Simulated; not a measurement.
# Phonon-limited resistivity of NbRe2 in the C11b ordering

Question: is the lattice of NbRe2 in the C11b ordering stable, and if so, what are its coupling constant and resistivity?

Program: an electronic-structure code. Level of theory: DFT PBEsol, scalar-relativistic, plane waves, PAW. Results are calculated unless marked as measured.

Report form: the programs' logs are mostly left out.

The structure was built from a prototype and need not be the compound's stable phase.

## (1) The starting structure

It takes space group I4/mmm (No. 139, tetragonal). The conventional cell has a = 3.161 Å, b = 3.161 Å, c = 9.483 Å, α = 90.00°, β = 90.00°, γ = 90.00°. Nearest to Nb lie 8 Re at 2.74 Å. Nearest to Re lie 4 Nb at 2.74 Å and 4 Re at 2.74 Å. Farther neighbours are not listed.

## (2) Relaxation

Lattice constant and positions set the bands and the force constants, so the cell is relaxed first.

input.yaml

```yaml
crystal:
  lattice:
    - [3.16094, 0.0, 0.0]
    - [0.0, 3.16094, 0.0]
    - [1.58047, 1.58047, 4.74141]
  atoms:
    - { symbol: Nb, position: [0.0, 0.0, 0.0] }
    - { symbol: Re, position: [0.66666667, 0.66666667, 0.66666667] }
    - { symbol: Re, position: [0.33333333, 0.33333333, 0.33333333] }
kpoints:
  mp_grid: { grid: [10, 10, 10] }
hamiltonian:
  xc: pbesol
scf:
  occupations: { method: gaussian, width: 0.1 }
output:
  forces: true
  stress: true
  eigenvalues: true
relax:
  adjacent_minimum: "off"
  f_tol: 0.005
  max_steps: 80
  cell: { stress_tol: 0.05 }
```

The run is started by

```
$ dft run input.yaml --threads 4 --pin off --max-ram 8192MiB --backend cpu --events-out ev --progress --plain --runs-dir out
```

Wall time 7.1 s (4 threads of Intel Xeon Platinum 8488C (Sapphire Rapids), shared host); peak memory 0.52 GiB; 26 s of CPU time.

Step by step:

| step | energy less that of the first step (eV) | largest force component (eV/Å) | pressure (GPa) | volume (Å³) |
| --- | --- | --- | --- | --- |
| 1 | 0.0000 | 0.0388 | -5.31 | 47.37 |
| 2 | 0.1039 | 0.1366 | 17.53 | 44.28 |
| 3 | -0.0144 | 0.0057 | -0.45 | 46.62 |
| 4 | -0.0146 | 0.0016 | 0.01 | 46.55 |
| 5 | -0.0146 | 0.0012 | 0.02 | 46.55 |
| 6* | -0.0141 | 0.0012 | 0.02 | 46.55 |

Relaxation steps marked * repeat the geometry before them on a plane-wave basis chosen anew for their cell, so energy and pressure can jump there. Relaxation step 2 was tried and not accepted.

The run keeps the 16 symmetry operations that it works with, so distortions that break them were not tested.

| conventional cell, symmetrised | before | after | change |
| --- | --- | --- | --- |
| a (Å) | 3.161 | 3.144 | -0.5 % |
| b (Å) | 3.161 | 3.144 | -0.5 % |
| c (Å) | 9.483 | 9.417 | -0.7 % |
| volume (Å³/atom) | 15.79 | 15.52 | -1.7 % |

The relaxed structure:

```xyz
3
Lattice="3.1442 0.0000 0.0000 0.0000 3.1442 0.0000 1.5721 1.5721 4.7083" Properties=species:S:1:pos:R:3 pbc="T T T"
Nb    0.0000    0.0000    0.0000
Re    3.1442    3.1442    3.1378
Re    1.5721    1.5721    1.5705
```

Numbers from this step:

```yaml
pressure: 0.01831 GPa
volume_per_atom: 15.52 Å³
metallic_on_mesh: yes
gap_on_the_k_mesh: 0 eV
```

The largest force is now 0.0012 eV/Å and the largest stress component 0.035 GPa.

## (3) Relaxing tightly for phonons

Residual forces and stress shift phonon frequencies, so the cell is relaxed again, with tight thresholds and the mesh and smearing of this input.

input.yaml

```yaml
crystal:
  lattice:
    - [3.144195462, 0.0, 0.0]
    - [0.0, 3.144195462, 0.0]
    - [1.572097731, 1.572097731, 4.7082902115]
  atoms:
    - { symbol: Nb, position: [0.0, 0.0, 0.0] }
    - { symbol: Re, position: [0.6667818668, 0.6667818668, 0.6664362665] }
    - { symbol: Re, position: [0.3332181332, 0.3332181332, 0.3335637335] }
kpoints:
  mp_grid: { grid: [10, 10, 10] }
hamiltonian:
  xc: pbesol
scf:
  occupations: { method: methfessel_paxton, width: 0.2 }
output:
  forces: true
  stress: true
  eigenvalues: true
  write_density: true
  write_potential: true
  elf: true
  volumetric_format: npy
relax:
  adjacent_minimum: "off"
  f_tol: 0.001
  max_steps: 60
  cell: { stress_tol: 0.01 }
```

It took 4.5 s on 4 threads; peak memory 0.51 GiB.

Little changed from the start: no atom moved by 0.005 Å and no cell edge by 0.1 %.

Numbers from this step:

```yaml
pressure: 1.75e-4 GPa
```

Electrostatic potential energy in the ac plane of the conventional cell at fractional y = 0.000, with atoms of Nb and Re within 0.2 Å of it. With pseudopotentials it is smooth inside the atoms' cores, unlike the true potential.

Ten even steps from '_' (-57 eV) to '@' (24 eV), each cell a mean:
```
____::++##@@@@@@@@%%##==..__
--==**##%%@@@@@@@@@@%%##++==
%%%%%%@@@@@@@@@@@@@@@@@@%%%%
@@@@@@@@@@@@@@@@@@@@@@@@@@@@
@@@@@@@@@@@@@@@@@@@@@@@@@@@@
**##%%@@@@@@@@@@@@@@@@%%####
..::==**%%@@@@@@@@@@##++--::
____::==##@@@@@@@@%%**--..__
__..::==##@@@@@@@@%%##==..__
--==**##@@@@@@@@@@@@%%##++==
%%%%@@@@@@@@@@@@@@@@@@@@%%%%
@@@@@@@@@@@@@@@@@@@@@@@@@@@@
@@@@@@@@@@@@@@@@@@@@@@@@@@@@
**##%%%%@@@@@@@@@@@@@@%%##**
::::==**%%@@@@@@@@@@%%++--::
____..==##@@@@@@@@%%**--..__
__..::++##@@@@@@@@%%##==..__
--==++##%%@@@@@@@@@@%%##++==
%%%%@@@@@@@@@@@@@@@@@@@@%%%%
@@@@@@@@@@@@@@@@@@@@@@@@@@@@
@@@@@@@@@@@@@@@@@@@@@@@@@@@@
**##%%%%@@@@@@@@@@@@@@%%##**
..::==**%%@@@@@@@@@@%%++--::
____..==##@@@@@@@@%%**--____
```
Columns run along a (3.1 Å; values clipped at the 3rd and 97th percentile), rows up along c (9.4 Å), edges of the conventional cell, whose origin can differ from the input's. Atoms in or near the plane, at fractional coordinates: Nb at (0.00, 0.00), Re at (0.00, 0.33), Re at (0.00, 0.67).

Valence density in the ac plane of the conventional cell at fractional y = 0.000, with atoms of Nb and Re within 0.2 Å of it. It is the smooth field of the valence electrons, not physical close to the nuclei.

Values in e/Å³, 24 rows by 14 columns, each cell a mean:
```
4.9 4.9 3.6 1.8 0.7 0.3 0.3 0.2 0.3 0.4 0.9 2.3 4.2 4.9
2.6 2.3 1.5 0.8 0.4 0.3 0.3 0.3 0.3 0.3 0.5 1.0 1.8 2.4
0.5 0.5 0.4 0.3 0.3 0.3 0.3 0.3 0.3 0.3 0.3 0.3 0.4 0.5
0.2 0.2 0.3 0.3 0.3 0.3 0.3 0.3 0.3 0.3 0.3 0.3 0.3 0.2
0.3 0.3 0.3 0.3 0.3 0.3 0.3 0.3 0.3 0.3 0.3 0.3 0.3 0.3
1.1 1.0 0.7 0.5 0.4 0.3 0.3 0.3 0.3 0.3 0.4 0.5 0.8 1.0
5.0 4.4 2.9 1.4 0.6 0.3 0.3 0.3 0.3 0.4 0.7 1.7 3.4 4.6
6.7 6.7 5.0 2.4 0.9 0.4 0.3 0.3 0.3 0.5 1.2 3.1 5.8 6.8
6.6 6.3 4.4 2.1 0.8 0.4 0.3 0.3 0.3 0.5 1.1 2.7 5.2 6.4
2.9 2.5 1.6 0.9 0.5 0.3 0.3 0.3 0.3 0.4 0.6 1.1 1.9 2.7
0.6 0.6 0.5 0.4 0.3 0.3 0.3 0.3 0.3 0.3 0.3 0.4 0.5 0.6
0.3 0.3 0.3 0.3 0.3 0.3 0.2 0.2 0.2 0.3 0.3 0.3 0.3 0.3
0.4 0.4 0.3 0.3 0.3 0.3 0.2 0.2 0.2 0.3 0.3 0.3 0.3 0.4
1.2 1.1 0.8 0.5 0.4 0.3 0.3 0.3 0.3 0.3 0.4 0.6 0.9 1.1
4.9 4.3 2.8 1.3 0.6 0.4 0.3 0.3 0.3 0.4 0.8 1.7 3.3 4.5
6.8 6.7 5.0 2.4 0.9 0.4 0.3 0.3 0.3 0.5 1.2 3.1 5.8 6.8
6.5 6.2 4.3 2.1 0.8 0.4 0.3 0.3 0.3 0.5 1.0 2.6 5.1 6.3
3.1 2.7 1.7 0.9 0.5 0.3 0.3 0.3 0.3 0.4 0.6 1.1 2.1 2.8
0.5 0.5 0.4 0.4 0.3 0.3 0.3 0.3 0.3 0.3 0.3 0.4 0.5 0.5
0.3 0.3 0.3 0.3 0.3 0.3 0.3 0.3 0.3 0.3 0.3 0.3 0.3 0.3
0.3 0.3 0.3 0.3 0.3 0.3 0.3 0.3 0.3 0.3 0.3 0.3 0.3 0.3
1.1 0.9 0.7 0.4 0.3 0.3 0.3 0.3 0.3 0.3 0.4 0.5 0.8 1.0
4.0 3.6 2.4 1.2 0.5 0.3 0.3 0.3 0.3 0.4 0.7 1.5 2.9 3.8
4.7 5.1 4.1 2.1 0.8 0.3 0.2 0.2 0.3 0.4 1.1 2.7 4.7 5.0
```
Columns run along a (3.1 Å), rows up along c (9.4 Å), edges of the conventional cell, whose origin can differ from the input's. Atoms in or near the plane, at fractional coordinates: Nb at (0.00, 0.00), Re at (0.00, 0.33), Re at (0.00, 0.67).

ELF in the ac plane of the conventional cell at fractional y = 0.000, with atoms of Nb and Re within 0.2 Å of it. It is the smooth field of the valence electrons, not physical close to the nuclei.

Ten even steps from '0' (0.15) to '9' (0.72), each cell a mean:
```
68972012103897
87631245321468
00013456542100
12345544454422
12344443444421
22222333332222
88741133212588
57961123202797
78952245313798
66533456533456
11234444444321
44555322245554
23444432345432
22234455543222
88742356422588
57962134213797
78951123212698
66532233322356
11233433343211
22345444445432
00134555554210
33212456531123
99851134212699
26972001004894
```
Columns run along a (3.1 Å), rows up along c (9.4 Å), edges of the conventional cell, whose origin can differ from the input's. Atoms in or near the plane, at fractional coordinates: Nb at (0.00, 0.00), Re at (0.00, 0.33), Re at (0.00, 0.67).

The largest force is now 8.0e-4 eV/Å and the largest stress component 0.0031 GPa, small enough for phonons.

## (4) Phonons by linear response: q 2×2×2, k 6×6×6

Before any scattering is computed, the phonons show whether the structure is a minimum.

input.yaml

```yaml
crystal:
  lattice:
    - [3.1448479948, 0.0, 0.0]
    - [0.0, 3.1448479948, 0.0]
    - [1.5724239974, 1.5724239974, 4.7063309372]
  atoms:
    - { symbol: Nb, position: [0.0, 0.0, 0.0] }
    - { symbol: Re, position: [0.6667176967, 0.6667176967, 0.6665646066] }
    - { symbol: Re, position: [0.3332823033, 0.3332823033, 0.3334353934] }
kpoints:
  mp_grid: { grid: [6, 6, 6] }
hamiltonian:
  xc: pbesol
scf:
  occupations: { method: methfessel_paxton, width: 0.2 }
output:
  eigenvalues: true
phonons:
  method: dfpt
  qmesh: [2, 2, 2]
  temperatures: { t_max: 1000, t_step: 50 }
  qpath:
    path:
      - [[0.0, 0.0, 0.0], [0.5, 0.5, 0.5], [0.5, 0.5, 0.75], [0.5, 0.0, 0.5], [0.0, 0.0, 0.0], [0.0, 0.0, 0.5], [0.44418584, 0.0, 0.72209292]]
      - [[0.55581416, 0.0, 0.27790708], [0.0, 0.0, 0.0]]
      - [[0.5, 0.5, 0.5], [0.55581416, 0.44418584, 0.5]]
      - [[0.44418584, 0.44418584, 0.94418584], [0.0, 0.0, 0.5]]
    npoints: 10
```

The job ended after 22 s (4 threads; peak memory 0.71 GiB).

Numbers from this step:

```
share of imaginary modes in the plain interpolation between solved wavevectors : 0.0019
highest frequency, solved or plainly interpolated                              : 273.3 cm⁻¹
```

Solved on the 2×2×2 mesh alone; all other wavevectors are interpolated. Phonon branches along the path, in cm⁻¹:

| point | branch 1 | branch 2 | branch 3 | branch 4 | branch 5 | branch 6 | branch 7 | branch 8 | branch 9 |
| --- | --- | --- | --- | --- | --- | --- | --- | --- | --- |
| Γ | 0 | 0 | 0 | 114 | 114 | 161 | 189 | 189 | 252 |
| halfway | 72 | 90 | 100 | 113 | 137 | 156 | 228 | 228 | 229 |
| X | 62 | 99 | 121 | 134 | 135 | 161 | 206 | 256 | 258 |
| halfway | 74 | 101 | 114 | 126 | 141 | 158 | 207 | 256 | 258 |
| P | 91 | 106 | 106 | 111 | 151 | 151 | 209 | 257 | 257 |
| halfway | 91 | 91 | 116 | 116 | 125 | 141 | 217 | 221 | 265 |
| N | 80 | 80 | 90 | 105 | 124 | 156 | 172 | 223 | 273 |
| halfway | 67 | 90 | 101 | 104 | 111 | 146 | 172 | 229 | 238 |
| Γ | 0 | 0 | 0 | 114 | 114 | 161 | 189 | 189 | 252 |
| halfway | 41 | 41 | 72 | 72 | 76 | 139 | 167 | 167 | 228 |
| M | -51 | -51 | 86 | 86 | 109 | 128 | 128 | 131 | 191 |
| halfway | 60 | 75 | 77 | 84 | 113 | 127 | 136 | 199 | 200 |
| S | 70 | 86 | 91 | 105 | 111 | 156 | 169 | 218 | 268 |
| jump to S0 | 70 | 86 | 91 | 105 | 111 | 156 | 169 | 218 | 268 |
| halfway | 74 | 98 | 103 | 107 | 112 | 150 | 175 | 237 | 244 |
| Γ | 0 | 0 | 0 | 114 | 114 | 161 | 189 | 189 | 252 |
| jump to X | 62 | 99 | 121 | 134 | 135 | 161 | 206 | 256 | 258 |
| halfway | 63 | 99 | 120 | 134 | 135 | 159 | 206 | 256 | 258 |
| R | 67 | 99 | 119 | 133 | 134 | 155 | 207 | 254 | 256 |
| jump to G | 67 | 99 | 119 | 133 | 134 | 155 | 207 | 254 | 256 |
| halfway | 73 | 84 | 98 | 102 | 109 | 126 | 197 | 202 | 205 |
| M | -51 | -51 | 86 | 86 | 109 | 128 | 128 | 131 | 191 |

Lowest modes at the softest wavevector of the mesh. Modes at q = (0.000, 0.000, 0.500), with each element's share of the kinetic energy (negative means imaginary):

| mode | frequency (cm⁻¹) | Nb % | Re % |
| --- | --- | --- | --- |
| 1 | -51.4 | 12 | 88 |
| 2 | -51.4 | 12 | 88 |
| 3 | 86.1 | 0 | 100 |
| 4 | 86.1 | 0 | 100 |
| 5 | 109.2 | 20 | 80 |
| 6 | 127.5 | 88 | 12 |

Displacements in mode 1 (-51.4 cm⁻¹), the largest set to 1, in the home cell (x, y, z of the real part, then of the imaginary part):
```
Nb1 -0.04 -0.75  0.00 -0.06  0.00  0.00
Re2 -0.05 -1.00  0.00 -0.08  0.00  0.00
Re3  0.05  1.00  0.00  0.08  0.00  0.00
```

Displacements in mode 6 (127.5 cm⁻¹), the largest set to 1, in the home cell:
```
Nb1  0.22  1.00  0.00
Re2 -0.04 -0.19  0.00
Re3  0.04  0.19  0.00
```

Among the solved wavevectors the lowest mode, translations apart, is -51.4 cm⁻¹, imaginary.

## (5) Phonons by linear response: q 2×2×2, k 8×8×8

An imaginary mode on so few k-points may come from the sampling, so the phonons are repeated with another k mesh.

Changes to input.yaml since step 4:

```diff
@@ -10,3 +10,3 @@
 kpoints:
-  mp_grid: { grid: [6, 6, 6] }
+  mp_grid: { grid: [8, 8, 8] }
 hamiltonian:
```

The job ended after 43 s (4 threads; peak memory 0.94 GiB; 2.7 min of CPU time).

This step gave:

```
zero point energy                                                              : 0.08511 eV/cell
share of imaginary modes in the plain interpolation between solved wavevectors : 0
highest frequency, solved or plainly interpolated                              : 275.1 cm⁻¹
Debye temperature (second moment)                                              : 302 K
```

Solved on the 2×2×2 mesh alone; all other wavevectors are interpolated. Phonon branches along the path, in cm⁻¹:

| point | branch 1 | branch 2 | branch 3 | branch 4 | branch 5 | branch 6 | branch 7 | branch 8 | branch 9 |
| --- | --- | --- | --- | --- | --- | --- | --- | --- | --- |
| Γ | 0 | 0 | 0 | 109 | 109 | 158 | 191 | 191 | 238 |
| halfway | 98 | 98 | 101 | 121 | 141 | 162 | 227 | 232 | 234 |
| X | 111 | 121 | 122 | 145 | 152 | 162 | 210 | 265 | 270 |
| halfway | 112 | 119 | 127 | 148 | 148 | 160 | 210 | 266 | 270 |
| P | 115 | 115 | 137 | 137 | 155 | 155 | 211 | 268 | 268 |
| halfway | 107 | 108 | 128 | 133 | 140 | 150 | 220 | 230 | 271 |
| N | 101 | 106 | 108 | 112 | 135 | 160 | 179 | 227 | 275 |
| halfway | 80 | 90 | 108 | 112 | 113 | 149 | 178 | 228 | 236 |
| Γ | 0 | 0 | 0 | 109 | 109 | 158 | 191 | 191 | 238 |
| halfway | 46 | 46 | 82 | 98 | 98 | 129 | 169 | 169 | 224 |
| M | 84 | 84 | 85 | 85 | 93 | 133 | 134 | 134 | 198 |
| halfway | 91 | 92 | 94 | 100 | 110 | 141 | 151 | 205 | 206 |
| S | 100 | 103 | 104 | 117 | 124 | 164 | 177 | 223 | 270 |
| jump to S0 | 100 | 103 | 104 | 117 | 124 | 164 | 177 | 223 | 270 |
| halfway | 88 | 97 | 110 | 112 | 114 | 154 | 181 | 232 | 245 |
| Γ | 0 | 0 | 0 | 109 | 109 | 158 | 191 | 191 | 238 |
| jump to X | 111 | 121 | 122 | 145 | 152 | 162 | 210 | 265 | 270 |
| halfway | 111 | 121 | 123 | 144 | 152 | 161 | 210 | 265 | 270 |
| R | 111 | 121 | 123 | 143 | 152 | 158 | 211 | 263 | 268 |
| jump to G | 111 | 121 | 123 | 143 | 152 | 158 | 211 | 263 | 268 |
| halfway | 98 | 102 | 104 | 116 | 117 | 140 | 209 | 211 | 211 |
| M | 84 | 84 | 85 | 85 | 93 | 133 | 134 | 134 | 198 |

Lowest modes at the softest wavevector of the mesh. The modes at q = (0.000, 0.000, 0.500) (shares of kinetic energy by element, %):

| mode | frequency (cm⁻¹) | Nb % | Re % |
| --- | --- | --- | --- |
| 1 | 84.3 | 0 | 100 |
| 2 | 84.3 | 0 | 100 |
| 3 | 84.7 | 0 | 100 |
| 4 | 84.7 | 0 | 100 |
| 5 | 93.4 | 17 | 83 |
| 6 | 133.0 | 0 | 100 |

Displacements in mode 1 (84.3 cm⁻¹), the largest set to 1, in the home cell:
```
Nb1  0.00 -0.08  0.00
Re2  0.01 -1.00  0.00
Re3 -0.01  1.00  0.00
```

Displacements in mode 4 (84.7 cm⁻¹), the largest set to 1, in the home cell (x, y, z of the real part, then of the imaginary part):
```
Nb1  0.00  0.00  0.00  0.00  0.00  0.00
Re2 -0.54  1.00  0.00  0.13  0.07  0.00
Re3 -0.54  1.00  0.00  0.13  0.07  0.00
```

Among the solved wavevectors the lowest mode, translations apart, is 84.3 cm⁻¹, so these are real on this k mesh.

(Part 1 of 2 ends here.)

[Logs are printed without paths, hosts, clocks, repeated set-up lines and the standing remarks that a program may print on its own settings, such as how far it seeks lower states.]

[Hosts, paths, dates, database ids (printed as entryN), source tags and the programs' standing remarks are cut or masked in the printed files.]
